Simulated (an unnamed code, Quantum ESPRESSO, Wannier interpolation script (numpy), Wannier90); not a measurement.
# 1T TaSSe monolayer in the unnamed code and in Quantum ESPRESSO with Wannier90, part 2 of 2

The same cell of 1T TaSSe monolayer goes through two programs. Which numbers are robust?

unnamed code, and Quantum ESPRESSO with Wannier90; PBE, plane waves, spinors with spin–orbit coupling; Wannier interpolation.

So far. Step 7 (Interpolation on dense meshes): The model follows the run's bands within 1.5 eV of the Fermi energy to 23 meV r.m.s. and 92 meV at worst, inside the 50 and 400 meV that were set as limits. Step 7 (Interpolation on dense meshes): On the meshes from coarse to fine the spin Hall component z:xy at 100 K reads -0.047, -0.147 and -0.148 (hbar/e) e²/h. The last step changes it by about 1 %.

**8. The state with spin–orbit coupling, Quantum ESPRESSO**

Level of this step: PBE plane-wave DFT on spinors with spin-orbit coupling, PseudoDojo norm-conserving fully relativistic potentials (Quantum ESPRESSO).

The second program starts from the same cell.

File scf.in:

```
&control
  calculation = 'scf', prefix = 'w', outdir = './tmp', pseudo_dir = './pseudo'
/
&system
  ibrav = 0, nat = 3, ntyp = 3
  ecutwfc = 73
  occupations = 'smearing', smearing = 'fd', degauss = 0.003675
  nbnd = 49
  noncolin = .true., lspinorb = .true.
/
&electrons
  conv_thr = 1e-09, mixing_beta = 0.4, mixing_mode = 'plain', electron_maxstep = 100
/
CELL_PARAMETERS angstrom
 3.44248030 -0.00000000 0.00000000
 -1.72124015 2.98127539 -0.00000000
 0.00000000 -0.00000000 16.25000000
ATOMIC_SPECIES
 Ta 1.0 Ta.upf
 S 1.0 S.upf
 Se 1.0 Se.upf
ATOMIC_POSITIONS crystal
 Ta -0.00000000 0.00000000 0.50439720
 S 0.33333333 0.66666667 0.59570393
 Se 0.66666667 0.33333333 0.39989886
K_POINTS automatic
 7 7 1 0 0 0
```

On the command line:

```console
> OMP_NUM_THREADS=1 mpirun -n 4 pw.x -nk 4 -in scf.in > scf.out
```

Log:

```text
[excerpt: banner, timings and solver notes left out]
Program PWSCF v.7.5 starts
     bravais-lattice index     =            0
     lattice parameter (alat)  =       6.5053  a.u.
     unit-cell volume          =    1125.4431 (a.u.)^3
     number of atoms/cell      =            3
     number of atomic types    =            3
     number of electrons       =        35.00
     number of Kohn-Sham states=           49
[...]
Called by electrons:
     Called by c_bands:
     Called by *egterg:
     Called by h_psi:
     General routines
     Parallel routines
=------------------------------------------------------------------------------=
   JOB DONE.
=------------------------------------------------------------------------------=
=------------------------------------------------------------------------------=
   JOB DONE.
=------------------------------------------------------------------------------=
[key lines of the parts left out:]
!    total energy              =    -395.16343090 Ry
the Fermi energy is     1.1946 ev
convergence has been achieved in  11 iterations
```

Numbers from this step:

| Quantity | Value |
| --- | --- |
| Fermi energy | 1.195 eV |

The run, held to time reversal, converged; its Fermi energy lies at 1.19 eV on this program's zero.

**9. States on the Wannier mesh**

This interface needs every point of a uniform mesh, without symmetry, and many empty states for the outer window.

File nscf.in:

```
&control
  calculation = 'nscf', prefix = 'w', outdir = './tmp', pseudo_dir = './pseudo', verbosity = 'low'
/
&system
  ibrav = 0, nat = 3, ntyp = 3
  ecutwfc = 73
  occupations = 'smearing', smearing = 'fd', degauss = 0.003675
  nbnd = 112
  noncolin = .true., lspinorb = .true.
  nosym = .true., noinv = .true.
/
&electrons
  conv_thr = 1e-09, mixing_beta = 0.4, mixing_mode = 'plain', electron_maxstep = 100, diago_full_acc = .true.
/
CELL_PARAMETERS angstrom
 3.44248030 -0.00000000 0.00000000
 -1.72124015 2.98127539 -0.00000000
 0.00000000 -0.00000000 16.25000000
ATOMIC_SPECIES
 Ta 1.0 Ta.upf
 S 1.0 S.upf
 Se 1.0 Se.upf
ATOMIC_POSITIONS crystal
 Ta -0.00000000 0.00000000 0.50439720
 S 0.33333333 0.66666667 0.59570393
 Se 0.66666667 0.33333333 0.39989886
K_POINTS crystal
25
 0.0000000000 0.0000000000 0.0000000000 0.04000000
 0.0000000000 0.2000000000 0.0000000000 0.04000000
 0.0000000000 0.4000000000 0.0000000000 0.04000000
 ... (the rest of the uniform mesh)
```

On the command line:

```console
> OMP_NUM_THREADS=1 mpirun -n 4 pw.x -nk 4 -in nscf.in > nscf.out
```

Log:

```text
[excerpt: banner, timings and solver notes left out]
[banner, memory and clock lines left out]
     bravais-lattice index     =            0
     lattice parameter (alat)  =       6.5053  a.u.
     unit-cell volume          =    1125.4431 (a.u.)^3
     number of atoms/cell      =            3
     number of atomic types    =            3
     number of electrons       =        35.00
     number of Kohn-Sham states=          112
     kinetic-energy cutoff     =      73.0000  Ry
     charge density cutoff     =     292.0000  Ry
[...]
14.6004  14.6138  14.6855  14.6972  15.0455  15.0551  15.4613  15.4983
    15.8952  15.9038  15.9774  16.0127  16.2114  16.2329  16.7669  16.7849
    17.7303  17.7434  18.0538  18.0604  18.2894  18.3594  18.9878  18.9951
    19.4543  19.4627  19.8644  19.8753  20.2466  20.2973  20.3793  20.3974
    20.8465  20.8677  21.2436  21.2798  22.3497  22.3795  22.4960  22.5421
     the Fermi energy is     1.1963 ev
     (compare with:     1.1946 eV, computed in scf)
     XML data file, pseudopotentials, collected wavefunctions
```

**10. Overlaps, projections and spin matrices**

Overlaps between neighbouring points give spreads and the position operator; the spin matrices serve the spin current.

File pw2wan.in:

```
&inputpp
  outdir = './tmp', prefix = 'w', seedname = 'w'
  write_mmn = .true., write_amn = .true., write_spn = .true., spn_formatted = .true.
/
```

On the command line:

```console
> OMP_NUM_THREADS=1 mpirun -n 4 pw2wannier90.x -in pw2wan.in > pw2wannier90.out
```

Log:

```text
[excerpt: banner, timings and solver notes left out]
[banner, memory and clock lines left out]
     Reading nscf_save data
     ./tmp/w.save/
     IMPORTANT: XC functional enforced from input :
     Exchange-correlation= PBE
                           (   1   4   3   4   0   0   0)
     Any further DFT definition will be discarded
     Please, verify this is what you really want
     Reading collected, re-writing distributed wavefunctions
      Spin CASE ( non-collinear )
  Wannier mode is: standalone
  -----------------
  *** Reading nnkp
  -----------------
[...]
0.000000    0.000000    2.380987  2  1  1    1.000000
[... cut ...]
  *** Compute  A projections
  Number of local k points =       25
  AMN calculated
  ---------------
  *** Compute  M
  ---------------
  Number of local k points =       25
  MMN calculated
  ------------------
  *** Compute  Spin
  ------------------
  Number of local k points =       25
  SPIN calculated
  *** Orbital terms are not computed
  *** SHC terms are not computed
  ----------------
  *** Write bands
  ----------------
  *** Plot info is not printed
  *** Parity info is not printed
  ------------
  *** Stop pp
  ------------
     Internal routines:
     Internal routines:
```

**11. Wannier90**

The subspace is chosen for smoothness across the zone with the frozen states kept; with no localisation steps the functions are the projections of the trial orbitals on that subspace.

File w.win:

```
num_wann = 28
num_bands = 94
exclude_bands = 1-18
dis_win_max = 21.74
dis_froz_max = 4.19
dis_num_iter = 100
dis_conv_tol = 1e-7
dis_mix_ratio = 0.8
num_iter = 0
conv_tol = 1e-6
conv_window = 4
num_print_cycles = 50
guiding_centres = true
spinors = true
spn_formatted = true
write_u_matrices = true
begin projections
f=-0.000000,0.000000,0.504397:s;d
f=0.333333,0.666667,0.595704:s;p
f=0.666667,0.333333,0.399899:s;p
end projections
begin unit_cell_cart
ang
 3.44248030 -0.00000000 0.00000000
 -1.72124015 2.98127539 -0.00000000
 0.00000000 -0.00000000 16.25000000
end unit_cell_cart
begin atoms_frac
Ta -0.00000000 0.00000000 0.50439720
S 0.33333333 0.66666667 0.59570393
Se 0.66666667 0.33333333 0.39989886
end atoms_frac
mp_grid = 5 5 1
begin kpoints
 0.0000000000 0.0000000000 0.0000000000
 0.0000000000 0.2000000000 0.0000000000
 0.0000000000 0.4000000000 0.0000000000
 ... (the rest of the uniform mesh)
end kpoints
```

On the command line:

```console
> OMP_NUM_THREADS=1 mpirun -n 4 wannier90.x w > wannier90.out
```

Log:

```text
[excerpt: banners, tables of k-points and intermediate centres left out]
                                    SYSTEM
                                    ------
                              Lattice Vectors (Ang)
                    a_1     3.442480  -0.000000   0.000000
                    a_2    -1.721240   2.981275  -0.000000
                    a_3     0.000000  -0.000000  16.250000
                   Unit Cell Volume:     166.77345  (Ang^3)
                        Reciprocal-Space Vectors (Ang^-1)
                    b_1     1.825191   1.053775   0.000000
[...]
 All done: wannier90 exiting
```

Wannier90's subspace iteration was stopped at its cap, which is common practice; the check of the interpolation is the first test of the model.

Numbers from this step:

- gauge-invariant spread: 32.54 Å²
- diagonal spread: 0.08059 Å²
- off-diagonal spread: 14.04 Å²
- total spread: 46.66 Å²

Interpolated by postw90 (geninterp) along a path through the zone, the model misses the run's bands near the Fermi energy by 13 meV r.m.s. (40 meV at most).

**12. Berry-phase sums**

The same sums are made on Wannier90's model.

A script takes Wannier90's subspace and gauge as they are, with no iterations of its own, and reads the exact spin matrices. Pairs of states closer than 0.02 eV are damped in the spin and orbital sums (the key broadening serves the optics alone). Meshes are rounded to multiples of the Wannier mesh, and the results are averaged over the point group, which imposes its zeros and equalities. The cell holds 16.2 Å along the normal, vacuum included. Logs give S/cm of that cell; tables and results give the sheet's conductance, and components with a current or field along the normal have no meaning.

File berry.in:

```
seed = w
model = wannier90
reduce_mesh = true
fermi_energy = 1.19464
temperature = 100
threads = 4
electrons = 17
meshes = 55 55 1  115 115 1  175 175 1
outer_window = -13.65 21.74
frozen_window = -13.65 4.19
broadening = 0.1
plane = -0.5 -0.5 -0.0  1 0 0  0 1 0
plane_points = 61
node_window = 0.2
node_mesh = 14
```

On the command line:

```console
> python berry.py berry.in
```

Log:

```text
Wannier interpolation of Berry-phase quantities

 bands 94, functions 28, k-points 25 (5 5 1), neighbours 8
 states in the outer window: 76 to 92; frozen: 22 to 22
 subspace: Omega_I = 32.5430 A^2 [...]; least singular value of the projections 2.22e-01; [...]; share on the trial orbitals 0.9196
 total spread 46.6625 A^2
   n      centre (A)                     spread (A^2)
   1    0.0000    0.0000    7.4298     2.4964
   2    0.0000    0.0000    7.4298     2.4964
   3    0.0000    0.0000    8.1480     1.8729
   4    0.0000    0.0000    8.1480     1.8729
   5    0.0000   -0.0600    8.0322     1.6171
   6    0.0000   -0.0600    8.0322     1.6171
[...]
sums are averaged over 12 operations of the point group (6 with time reversal)
 Fermi level of the model for 17 electrons at 100 K: 1.1968 eV (+2 meV from the typed one)
 model ready after 1 s

 anomalous Hall conductivity at the Fermi level (S/cm)
   mesh            T = 0: yz          zx          xy    |  T: yz          zx          xy       seconds   points summed
   55   55    1          0.0         0.0         0.0  |         0.0         0.0         0.0       1.0      3025
  115  115    1          0.0         0.0         0.0  |         0.0         0.0         0.0       0.5      1400
  175  175    1          0.0         0.0         0.0  |         0.0         0.0         0.0       1.1      3000
 mesh 55 55 1: spin Hall z:xy x:yz y:zx      22.3       3.3      -7.1; orbital      20.0      60.5     -50.0; Nernst   0.000   0.000   0.000
 mesh 115 115 1: spin Hall z:xy x:yz y:zx      13.8       3.0      -7.1; orbital      20.6      60.7     -54.8; Nernst   0.000   0.000   0.000
 mesh 175 175 1: spin Hall z:xy x:yz y:zx      14.8       3.4      -7.1; orbital      21.4      60.7     -55.0; Nernst   0.000   0.000   0.000
 largest part removed by the averaging on the shifted mesh 55 55 1 (noise of model and mesh): ahc 2, shc 17, ohc 7

 at the Fermi level, T = 100 K: states below 17.000, density of states 1.651 /eV a cell
[...]
plasma energies xx yy zz (eV):    3.127    3.127    0.000
[...]
spin Hall conductivity ((hbar/e) S/cm); rows current, columns field
   x       176.5        0.0        0.0
             0.0     -176.5        3.4
             0.0        7.1        0.0
   y         0.0     -176.5       -3.4
          -176.5        0.0        0.0
            -7.1        0.0        0.0
   z         0.0       14.8        0.0
           -14.8        0.0        0.0
             0.0        0.0        0.0
 orbital (atom-centred) Hall conductivity ((hbar/e) S/cm); rows current, columns field
   x      -174.7        0.0        0.0
             0.0      174.7       60.7
             0.0       55.0        0.0
   y         0.0      174.7      -60.7
           174.7        0.0        0.0
           -55.0        0.0        0.0
   z         0.0       21.4        0.0
           -21.4        0.0        0.0
             0.0        0.0        0.0
 Berry curvature dipole D_ab:   0.0000   0.0049   0.0000  -0.0049   0.0000   0.0000   0.0000   0.0000   0.0000

[...]
curvature map on 61 x 61 points: largest |Omega| x y z (A^2)        2.0        2.1       11.4

 touching points of neighbouring bands within 0.2 eV: 3 found (0 s; the search isn't exhaustive)
    k (fractional)              lower band  E-EF (eV)  Chern number
   0.0000   0.0221   0.0000       17       0.065 line or unresolved
   0.0000  -0.1170   0.0000       17       0.061 line or unresolved
   0.0000   0.0000   0.0000       19       0.141 line or unresolved

 done after 5 s
```

Run time: 5.7 s. Hardware: 4 threads; peak memory 0.19 GiB.

The model follows the run's bands within 1.5 eV of the Fermi energy to 13 meV r.m.s. and 40 meV at worst, inside the 50 and 400 meV that were set as limits.

On the meshes from coarse to fine the spin Hall component z:xy at 100 K reads 0.094, 0.058 and 0.062 (hbar/e) e²/h. The value is small, and the last step changes it by about 0.004.

**13. Side by side**

Potentials: PAW in the unnamed code, norm-conserving in Quantum ESPRESSO. Cutoffs 420 and 993.2 eV, self-consistent meshes 7×7×1 and 7×7×1, smearing 0.05 and 0.05 eV.

| quantity | unnamed code | Quantum ESPRESSO |
| --- | --- | --- |
| spin Hall conductivity ((hbar/e) e²/h) | -0.148 | 0.062 |
| miss along the path near the Fermi energy, r.m.s. (eV) | 0.02282 | 0.0126 |

The runs together. Table of spin Hall conductivity by shift of the Fermi energy, zero at the neutral filling; values in (hbar/e) e²/h:

| shift of the Fermi energy (eV) | unnamed code | Quantum ESPRESSO |
| --- | --- | --- |
| -1.50 | 0.398 | 0.393 |
| -1.35 | 0.437 | 0.405 |
| -1.20 | 0.445 | 0.408 |
| -1.05 | 0.431 | 0.399 |
| -0.95 | 0.641 | 0.614 |
| -0.80 | 0.795 | 0.771 |
| -0.65 | 0.749 | 0.745 |
| -0.50 | 0.609 | 0.654 |
| -0.35 | 0.311 | 0.404 |
| -0.20 | 0.271 | 0.344 |
| -0.05 | -0.02 | 0.152 |
| 0.00 | -0.148 | 0.062 |
| 0.05 | -0.415 | -0.122 |
| 0.20 | -0.024 | -0.147 |
| 0.35 | -0.021 | 0.025 |
| 0.50 | -0.057 | -0.029 |
| 0.65 | -0.297 | -0.366 |
| 0.80 | -0.723 | -0.743 |
| 0.95 | -0.906 | -1.21 |
| 1.05 | -1.09 | -1.47 |
| 1.20 | -1.18 | -1.33 |
| 1.35 | -0.318 | -0.555 |
| 1.50 | -0.973 | -0.773 |

**14. What came out**

```yaml
spin_hall_conductivity_dft: -0.148 (hbar/e) e²/h
spin_hall_conductivity_quantum_espresso: 0.062 (hbar/e) e²/h
```

In words: The spin Hall conductivities, -0.148 and 0.062, differ by 142 % of the larger, more than the last mesh step of either sum. The cause can lie in the models or in the self-consistent states themselves; these runs don't tell which. In doubt for the unnamed code: the spin Hall value (on the coarsest mesh the averaging over the point group removed a part that isn't small against it; on a common mesh the model from a second program gives 0.0621 against -0.148 for one component). In doubt for Quantum ESPRESSO: the spin Hall value (on the coarsest mesh the averaging over the point group removed a part that isn't small against it; on a common mesh the model from a second program gives -0.148 against 0.0621 for one component). Over the scan the two curves (z:xy) lie furthest apart at a shift of 1.40 eV (-0.375 against -0.815), which is 30 % of the larger curve's peak. Both models are summed by one script on like meshes, so this tests the states and the Wannier functions, not the sum. The spin operators differ too: projected for the unnamed code, exact for Quantum ESPRESSO. The orbital Hall values in the logs, -0.034 and 0.09, use the same shells but different trial orbitals. Only the intrinsic part is computed; wherever there are carriers, scattering adds side-jump and skew parts of either sign.

[Logs and program files are shortened in this print: banners, set-up blocks, solver, clock and traceback lines can be left out without a mark of their own.]

[Logs are printed without paths, hosts, clocks, repeated set-up lines and the standing remarks that a program may print on its own settings, such as how far it seeks lower states.]

[Hosts, paths, dates, database ids (printed as entryN), source tags and the programs' standing remarks are cut or masked in the printed files.]

[Where a cell is said to come from a database of computed structures, the database is the Materials Project.]

[Lattice constants of own cells that a recipe calls measured were typed without a cited source.]
